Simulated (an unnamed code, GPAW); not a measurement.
Computed results, one entry a study.

```cif
data_cusn11
_symmetry_space_group_name_H-M 'P 1'
_symmetry_Int_Tables_number 1
_cell_length_a 9.0000
_cell_length_b 9.0000
_cell_length_c 30.2500
_cell_angle_alpha 90.000
_cell_angle_beta 90.000
_cell_angle_gamma 90.000
_cell_volume 2450.25
loop_
_atom_site_label
_atom_site_type_symbol
_atom_site_fract_x
_atom_site_fract_y
_atom_site_fract_z
_atom_site_occupancy
Sn1 Sn 0.50000 0.50000 0.04545 1
Sn2 Sn 0.50000 0.50000 0.13636 1
Sn3 Sn 0.50000 0.50000 0.22727 1
Sn4 Sn 0.50000 0.50000 0.31818 1
Sn5 Sn 0.50000 0.50000 0.40909 1
Sn6 Sn 0.50000 0.50000 0.50000 1
Cu7 Cu 0.76884 0.50000 0.50000 1
Sn8 Sn 0.50000 0.50000 0.59091 1
Sn9 Sn 0.50000 0.50000 0.68182 1
Sn10 Sn 0.50000 0.50000 0.77273 1
Sn11 Sn 0.50000 0.50000 0.86364 1
Sn12 Sn 0.50000 0.50000 0.95455 1
_calc_subject 'A Sn chain with a Cu atom on top of one atom: transmission at several levels'
_calc_method 'GPAW LCAO, PAW setups; Landauer transmission from Green's functions with principal layers (ASE), zero bias (and 1 further level or step)'
_calc_program 'GPAW 26.7.0'
_calc_settings_of_one_run 'DZP basis, PBE, grid spacing 0.2 Å, smearing width 0.1 eV, energies (-2, 2, 0.05) eV, broadening 0.0001 eV, 1×1×3 SCF mesh, 14 k-points along the leads, period 8.25 Å, temperature 200 K, bias (0.1, 0.2, 0.5, 1, 1.5, 2) V'
_calc_cost '7 runs, 3.9 min in all on 2 threads of Arm Neoverse V2, shared host (the runs of this entry)'
_calc_notes 'The geometry was built from estimated bond lengths and not relaxed, so the numbers describe this model structure. The run had no spin polarisation, so a magnetic state, which chains and small molecules with open shells often have, wasn’t tested. Spin-orbit coupling is left out, which matters for the heavy atoms here. The currents use the zero-bias T(E) throughout, which holds only while the bias is small against the distance to the nearest feature.'
_calc_conductance '2.61 G₀'
_calc_transmission_at_the_fermi_level_mean_of_the_spins '2.61'
_calc_thermopower 'about 0 (under 1.5 μV/K)'
_calc_open_channels_of_the_lead_there '3'
```

[Logs are printed without paths, hosts, clocks, repeated set-up lines and the standing remarks that a program may print on its own settings, such as how far it seeks lower states.]

[Hosts, paths, dates, database ids (printed as entryN), source tags and the programs' standing remarks are cut or masked in the printed files.]
